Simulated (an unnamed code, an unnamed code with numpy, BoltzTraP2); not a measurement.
## Strain and the band edges of LiCuH2 (invented, CuAu-ordered zincblende type)

What does a small strain do to the gap and valleys of LiCuH2 (invented, CuAu-ordered zincblende type)? The cell was relaxed beforehand at this level; its volume lies 19.1 % under that of the starting entry.

Calculated with the unnamed code; DFT LDA, scalar-relativistic, plane waves, PAW.

Report form: the programs' logs are mostly left out.

## Step 1: Starting point

The structure is tetragonal, space group P-4m2 (No. 115). The conventional cell has a = 2.761 Å, b = 2.761 Å, c = 4.107 Å, α = 90.00°, β = 90.00°, γ = 90.00°. Nearest to Li lie 4 H at 1.79 Å. Nearest to Cu lie 4 H at 1.66 Å. Nearest to H lie 2 Cu at 1.66 Å and 2 Li at 1.79 Å. Farther neighbours are not listed.

## Step 2: Tight relaxation

The runs that follow take small differences, which need a base closer to rest than an ordinary relaxation gives.

Input file input.yaml:

```yaml
crystal:
  lattice:
    - [2.7610139673, 0.0, 0.0]
    - [0.0, 2.7610139673, 0.0]
    - [0.0, 0.0, 4.1066581195]
  atoms:
    - { symbol: Li, position: [0.0, 0.0, 0.0] }
    - { symbol: Cu, position: [0.5, 0.5, 0.5] }
    - { symbol: H, position: [0.0, 0.5, 0.2757411594] }
    - { symbol: H, position: [0.5, 0.0, 0.7242588406] }
kpoints:
  mp_grid: { grid: [12, 12, 10] }
hamiltonian:
  xc: lda
scf:
  occupations: { method: gaussian, width: 0.01 }
output:
  forces: true
  stress: true
  eigenvalues: true
relax:
  adjacent_minimum: "off"
  f_tol: 0.001
  max_steps: 60
  cell: { stress_tol: 0.01 }
```

Run with:

```sh
$ dft run input.yaml --threads 2 --pin off --max-ram 5120MiB --backend cpu --events-out ev --progress --plain --runs-dir out
```

It took 17 s on 2 threads of Intel Xeon Platinum 8259CL at 2.50GHz (Skylake/Cascade Lake), shared host; peak memory 0.47 GiB; 33 s of CPU time.

Little changed from the start: no atom moved by 0.005 Å and no cell edge by 0.1 %.

Numbers from this step:

```yaml
free_energy: -6789.3765 eV
pressure: -5.95e-4 GPa
energy_per_atom: -1697.3441 eV
volume_per_atom: 7.828 Å³
vbm_k: 0.25, 0.25, 0
cbm_k: 0, -0.5, -0.5
gap_on_the_ground_state_mesh: 0.1690 eV
direct_gap_on_the_ground_state_mesh: 1.757 eV
```

## Step 3: Curvature at the band edges

Central differences along 13 directions give the curvature at each extremum. Two step lengths are used, which the caption names.

Input file input.yaml:

```yaml
crystal:
  lattice:
    - [2.7604557179, 0.0, 0.0]
    - [0.0, 2.7604557179, 0.0]
    - [0.0, 0.0, 4.1091789571]
  atoms:
    - { symbol: Li, position: [0.0, 0.0, 0.0] }
    - { symbol: Cu, position: [0.5, 0.5, 0.5] }
    - { symbol: H, position: [0.0, 0.5, 0.2756865592] }
    - { symbol: H, position: [0.5, 0.0, 0.7243134408] }
kpoints:
  mp_grid: { grid: [12, 12, 10] }
hamiltonian:
  xc: lda
scf:
  occupations: { method: gaussian, width: 0.01 }
  n_extra_bands: 10
output:
  eigenvalues: true
  eigenstates:
    kpoints:
      - [0.0, -0.5, -0.5]
      - [0.003514721, -0.5, -0.5]
      - [0.0, -0.496485279, -0.5]
      - [0.0, -0.5, -0.494768031]
      - [0.002485283, -0.497514717, -0.5]
      - [0.002485283, -0.502485283, -0.5]
      - [0.002485283, -0.5, -0.496300439]
      - [0.002485283, -0.5, -0.503699561]
      [... 151 more points cut here ...]
checkpoint:
  read: start.run
  write: ck
  compress: false
  write_wavefunctions: false
  write_every: 100000
```

It took 7.7 s on 2 threads; peak memory 0.46 GiB.

Numbers from this step:

| Quantity | Value |
| --- | --- |
| gap | 0.1184 eV |
| least direct gap at the extrema | 1.986 eV |

Principal masses from central differences at 0.008 and 0.03 1/Å; none where several bands meet, where no mass tensor could be fitted or where the gap at the point is too small for a parabola. Band extrema:

```
      band             point      k1      k2    k3  valleys in the zone  degeneracy  E - E_VBM (eV)  direct gap there (eV)  m1 (m_e)  m2 (m_e)  m3 (m_e)  DOS mass of one valley (m_e)  conductivity mass (m_e)  non-parabolicity (1/eV)
conduction                 R       0    -0.5  -0.5                    2           1          0.1184                  1.986     0.171     0.541      1.78                         0.549                    0.364                        -
   valence          Γ-M 0.55  0.2755  0.2755     0                    4           1               0                  4.165     0.502     0.849      1.67                         0.892                    0.796                        -
   valence  (0.39,0.39,-0.5)   0.392   0.392  -0.5                    4           1         -0.2623                  3.072     0.529     0.584      27.9                          2.05                    0.825                        -
```

The refined gap is 0.118 eV, 51 meV under the value on the ground-state mesh, which misses an extremum.

## Step 4: Strained cell: uniform, +0.5 %

Uniform scaling of the cell gives the volume potentials and the stiffness against it.

The cell differs from the one that the last finished run ended in (a 2.760 → 2.774 Å, b 2.760 → 2.774 Å, c 4.109 → 4.130 Å).

Input file input.yaml:

```yaml
crystal:
  lattice:
    - [2.7742579965, 0.0, 0.0]
    - [0.0, 2.7742579965, 0.0]
    - [0.0, 0.0, 4.1297248518]
  atoms:
    - { symbol: Li, position: [0.0, 0.0, 0.0] }
    - { symbol: Cu, position: [0.5, 0.5, 0.5] }
    - { symbol: H, position: [0.0, 0.5, 0.2756865592] }
    - { symbol: H, position: [0.5, 0.0, 0.7243134408] }
kpoints:
  mp_grid: { grid: [10, 10, 8] }
hamiltonian:
  xc: lda
scf:
  occupations: { method: gaussian, width: 0.01 }
  n_extra_bands: 7
output:
  forces: true
  stress: true
  eigenvalues: true
  eigenstates:
    kpoints:
      - [0.0, 0.5, 0.5]
      - [0.5, 0.0, 0.5]
      - [-0.275484072, -0.275484072, 0.0]
      - [-0.275484072, 0.275484072, 0.0]
  write_potential: true
  volumetric_format: npy
relax:
  adjacent_minimum: "off"
  f_tol: 0.002
  max_steps: 30
```

Wall time 11 s (2 threads); peak memory 0.45 GiB; 22 s of CPU time.

Relaxation path:

```
step  energy less that of the first step (eV)  largest force component (eV/Å)
   1                                   0.0000                          0.0415
   2                                  -0.0002                          0.0199
   3                                  -0.0003                          0.0000
```

Forces are held to the 8 operations that the run works with; a distortion that breaks them can't arise in this run.

The relaxed structure:

```xyz
4
Lattice="2.7743 0.0000 0.0000 0.0000 2.7743 0.0000 0.0000 0.0000 4.1297" Properties=species:S:1:pos:R:3 pbc="T T T"
Li    0.0000    0.0000    0.0000
Cu    1.3871    1.3871    2.0649
H     0.0000    1.3871    1.1457
H     1.3871    0.0000    2.9840
```

From the run's Fermi level; bands 1 to 12 are filled. Levels at the listed points:

```
     k1       k2   k3  band 10 (eV)  band 11 (eV)  band 12 (eV)  band 13 (eV)  band 14 (eV)  band 15 (eV)
      0      0.5  0.5        -2.398        -2.353        -1.863        0.0744          3.32         13.12
    0.5        0  0.5        -2.398        -2.353        -1.863        0.0744          3.32         13.12
-0.2755  -0.2755    0        -2.801        -2.486       -0.0299         4.112         5.277         7.133
-0.2755   0.2755    0        -2.801        -2.486       -0.0299         4.112         5.277         7.133
```

The pressure is -0.91 GPa.

## Step 5: Strained cell: uniform, -0.5 %

The same strain reversed: the difference of the two runs gives the linear term.

The cell differs from the one that the last finished run ended in (a 2.774 → 2.747 Å, b 2.774 → 2.747 Å, c 4.130 → 4.089 Å).

Edit input.yaml of step 4 so:

```diff
@@ -2,5 +2,5 @@
   lattice:
-    - [2.7742579965, 0.0, 0.0]
-    - [0.0, 2.7742579965, 0.0]
-    - [0.0, 0.0, 4.1297248518]
+    - [2.7466534393, 0.0, 0.0]
+    - [0.0, 2.7466534393, 0.0]
+    - [0.0, 0.0, 4.0886330623]
   atoms:
```

Run time: 8.9 s. Hardware: 2 threads; peak memory 0.44 GiB; 17 s of CPU time.

The steps of the relaxation:

```
step  energy less that of the first step (eV)  largest force component (eV/Å)
   1                                   0.0000                          0.0425
   2                                  -0.0002                          0.0209
   3                                  -0.0003                          0.0000
```

The run keeps the 8 symmetry operations that it works with, so distortions that break them were not tested.

Final coordinates:

```xyz
4
Lattice="2.7467 0.0000 0.0000 0.0000 2.7467 0.0000 0.0000 0.0000 4.0886" Properties=species:S:1:pos:R:3 pbc="T T T"
Li    0.0000    0.0000    0.0000
Cu    1.3733    1.3733    2.0443
H     0.0000    1.3733    1.1202
H     1.3733    0.0000    2.9685
```

From the run's Fermi level; bands 1 to 12 are filled. Levels at the listed points:

```
     k1       k2   k3  band 10 (eV)  band 11 (eV)  band 12 (eV)  band 13 (eV)  band 14 (eV)  band 15 (eV)
      0      0.5  0.5        -2.457         -2.43        -1.948        0.0886         3.351         13.44
    0.5        0  0.5        -2.457         -2.43        -1.948        0.0886         3.351         13.44
-0.2755  -0.2755    0        -2.881        -2.552       -0.0446         4.142          5.34         7.287
-0.2755   0.2755    0        -2.881        -2.552       -0.0446         4.142          5.34         7.287
```

The pressure is 0.97 GPa.

First to last step the energy falls by 0.000 eV; the largest move, 0.007 Å, is that of H4 and 1 other atom alike.

## Step 6: Strained cell: along x, +0.5 %

A stretch along x gives the potentials and stresses for that axis.

The cell differs from the one that the last finished run ended in (a 2.747 → 2.774 Å, b 2.747 → 2.760 Å, c 4.089 → 4.109 Å).

Edit input.yaml of step 5 so:

```diff
@@ -2,5 +2,5 @@
   lattice:
-    - [2.7466534393, 0.0, 0.0]
-    - [0.0, 2.7466534393, 0.0]
-    - [0.0, 0.0, 4.0886330623]
+    - [2.7742579965, 0.0, 0.0]
+    - [0.0, 2.7604557179, 0.0]
+    - [0.0, 0.0, 4.1091789571]
   atoms:
```

Wall time 15 s (2 threads); peak memory 0.49 GiB; 29 s of CPU time.

No atom moved by 0.005 Å in the relaxation.

From the run's Fermi level; bands 1 to 12 are filled. Levels at the listed points:

```
     k1       k2   k3  band 10 (eV)  band 11 (eV)  band 12 (eV)  band 13 (eV)  band 14 (eV)  band 15 (eV)
      0      0.5  0.5        -2.406        -2.349        -1.862        0.1151         3.357         13.28
    0.5        0  0.5          -2.4        -2.376        -1.888        0.0656          3.34         13.27
-0.2755  -0.2755    0        -2.811        -2.494        -0.019          4.14          5.32         7.202
-0.2755   0.2755    0        -2.811        -2.494        -0.019          4.14          5.32         7.202
```

## Step 7: Strained cell: along x, -0.5 %

The opposite sign, so that central differences cancel the even orders.

The cell differs from the one that the last finished run ended in (a 2.774 → 2.747 Å).

Edit input.yaml of step 6 so:

```diff
@@ -2,3 +2,3 @@
   lattice:
-    - [2.7742579965, 0.0, 0.0]
+    - [2.7466534393, 0.0, 0.0]
     - [0.0, 2.7604557179, 0.0]
```

It took 15 s on 2 threads; peak memory 0.49 GiB.

No atom moved by 0.005 Å in the relaxation.

From the run's Fermi level; bands 1 to 12 are filled. Levels at the listed points:

```
     k1       k2   k3  band 10 (eV)  band 11 (eV)  band 12 (eV)  band 13 (eV)  band 14 (eV)  band 15 (eV)
      0      0.5  0.5        -2.423        -2.409        -1.924        0.0715         3.339          13.3
    0.5        0  0.5        -2.429        -2.382        -1.897        0.1218         3.355         13.31
-0.2755  -0.2755    0        -2.845        -2.519       -0.0309         4.139         5.322         7.244
-0.2755   0.2755    0        -2.845        -2.519       -0.0309         4.139         5.322         7.244
```

## Step 8: Strained cell: along z, +0.5 %

A stretch along z gives the potentials and stresses for that axis.

The cell differs from the one that the last finished run ended in (a 2.747 → 2.760 Å, c 4.109 → 4.130 Å).

Edit input.yaml of step 7 so:

```diff
@@ -2,5 +2,5 @@
   lattice:
-    - [2.7466534393, 0.0, 0.0]
+    - [2.7604557179, 0.0, 0.0]
     - [0.0, 2.7604557179, 0.0]
-    - [0.0, 0.0, 4.1091789571]
+    - [0.0, 0.0, 4.1297248518]
   atoms:
```

It took 11 s on 2 threads; peak memory 0.44 GiB; 21 s of CPU time.

From the run's Fermi level; bands 1 to 12 are filled. Levels at the listed points:

```
     k1       k2   k3  band 10 (eV)  band 11 (eV)  band 12 (eV)  band 13 (eV)  band 14 (eV)  band 15 (eV)
      0      0.5  0.5        -2.421        -2.385        -1.898        0.0803         3.318         13.15
    0.5        0  0.5        -2.421        -2.385        -1.898        0.0803         3.318         13.15
-0.2755  -0.2755    0        -2.834        -2.512       -0.0418         4.111         5.279         7.176
-0.2755   0.2755    0        -2.834        -2.512       -0.0418         4.111         5.279         7.176
```

## Step 9: Strained cell: along z, -0.5 %

The cell differs from the one that the last finished run ended in (c 4.130 → 4.089 Å).

Edit input.yaml of step 8 so:

```diff
@@ -4,3 +4,3 @@
     - [0.0, 2.7604557179, 0.0]
-    - [0.0, 0.0, 4.1297248518]
+    - [0.0, 0.0, 4.0886330623]
   atoms:
```

Wall time 8.9 s (2 threads); peak memory 0.44 GiB; 17 s of CPU time.

From the run's Fermi level; bands 1 to 12 are filled. Levels at the listed points:

```
     k1       k2   k3  band 10 (eV)  band 11 (eV)  band 12 (eV)  band 13 (eV)  band 14 (eV)  band 15 (eV)
      0      0.5  0.5        -2.433        -2.397        -1.912        0.0823         3.353         13.41
    0.5        0  0.5        -2.433        -2.397        -1.912        0.0823         3.353         13.41
-0.2755  -0.2755    0        -2.846        -2.525       -0.0324         4.145         5.337         7.245
-0.2755   0.2755    0        -2.846        -2.525       -0.0324         4.145         5.337         7.245
```

## Step 10: Deformation potentials

Levels of different cells share no zero. Differences between bands need none; single edges are taken against the potential at the nuclei and a deep semicore band.

This step: DFT LDA, scalar-relativistic, plane waves, PAW (unnamed code with numpy post-processing).

Numbers from this step:

| Property | Result |
| --- | --- |
| modulus for uniform scaling (Voigt) | 62.6 GPa |
| conduction volume potential | -2.893 eV, from the deepest semicore band |
| valence volume potential | -1.93 eV, from the deepest semicore band |
| longitudinal constants | 121.2, 121.2, 95.8 GPa, along x, y and z of the run's Cartesian frame, ions relaxed |
| effective acoustic potentials | 4.5, 1.91 eV, electrons and holes, as the scattering model takes them: the volume part, with a shear part where a uniaxial potential or b and d were obtained; below cubic symmetry the r.m.s. over the strain directions that were run, each counted once |
| bulk modulus | 62.6 GPa |
| volume deformation potential of the gap | -0.962 eV, dE_gap/dlnV |
| pressure coefficient of the gap | 16 meV/GPa |

Central differences at +-0.005; hydro per unit volume strain; mean over a degenerate set; potential at the nuclei: smooth potential under a Gaussian of 0.2 Å, mean over atoms; neither reference gives absolute potentials. Deformation, by row:

```
strain        band     point  kx (Å⁻¹)  ky (Å⁻¹)  kz (Å⁻¹)  dE/d(strain), from the electrostatic potential at the nuclei (eV)  the same from the deepest semicore band (eV)  lowest branch less the mean (eV)  highest branch less the mean (eV)
 hydro  conduction         R         0    -1.138    -0.765                                                             -2.026                                        -2.893                                 -                                  -
 hydro     valence  Γ-M 0.55    -0.627    -0.627         0                                                             -1.063                                         -1.93                                 -                                  -
    xx  conduction         R         0    -1.138    -0.765                                                              1.869                                         1.207                                 -                                  -
    xx  conduction         R    -1.138         0    -0.765                                                             -8.107                                        -8.768                                 -                                  -
    xx     valence  Γ-M 0.55    -0.627    -0.627         0                                                             -1.301                                        -1.962                                 -                                  -
    zz  conduction         R         0    -1.138    -0.765                                                              0.168                                        -1.115                                 -                                  -
    zz     valence  Γ-M 0.55    -0.627    -0.627         0                                                             -0.573                                        -1.856                                 -                                  -
```

One per cent more volume, by uniform scaling, moves the gap of 0.12 eV by -10 meV.

## Step 11: Results

| Item | Value |
| --- | --- |
| modulus for uniform scaling (Voigt) | 62.6 GPa |
| conduction volume potential | -2.893 eV, from the deepest semicore band |
| valence volume potential | -1.93 eV, from the deepest semicore band |
| longitudinal constants | 121.2, 121.2, 95.8 GPa, along x, y and z of the run's Cartesian frame, ions relaxed |
| effective acoustic potentials | 4.5, 1.91 eV, electrons and holes, as the scattering model takes them: the volume part, with a shear part where a uniaxial potential or b and d were obtained; below cubic symmetry the r.m.s. over the strain directions that were run, each counted once |
| bulk modulus | 62.6 GPa |
| volume deformation potential of the gap | -0.962 eV, dE_gap/dlnV |
| pressure coefficient of the gap | 16 meV/GPa |

What this shows: The gap changes by -0.96 eV per unit of uniform volume strain, and by 16 meV per GPa of hydrostatic pressure. Uniform shrinking of the cell opens the gap. Differences between bands need no reference. Shifts of a single edge depend on the reference, and neither one used here is absolute. The structure was built on a prototype and is not known to exist; its stability against other structures was not tested. Below cubic symmetry pressure strains the axes unequally, so the pressure coefficient is built from the potentials along the axes and differs from −a/B.

[Launcher and loader lines and one remark on files are left out of these logs.]

[Logs are printed without paths, hosts, clocks, repeated set-up lines and the standing remarks that a program may print on its own settings, such as how far it seeks lower states.]

[Hosts, paths, dates, database ids (printed as entryN), source tags and the programs' standing remarks are cut or masked in the printed files.]
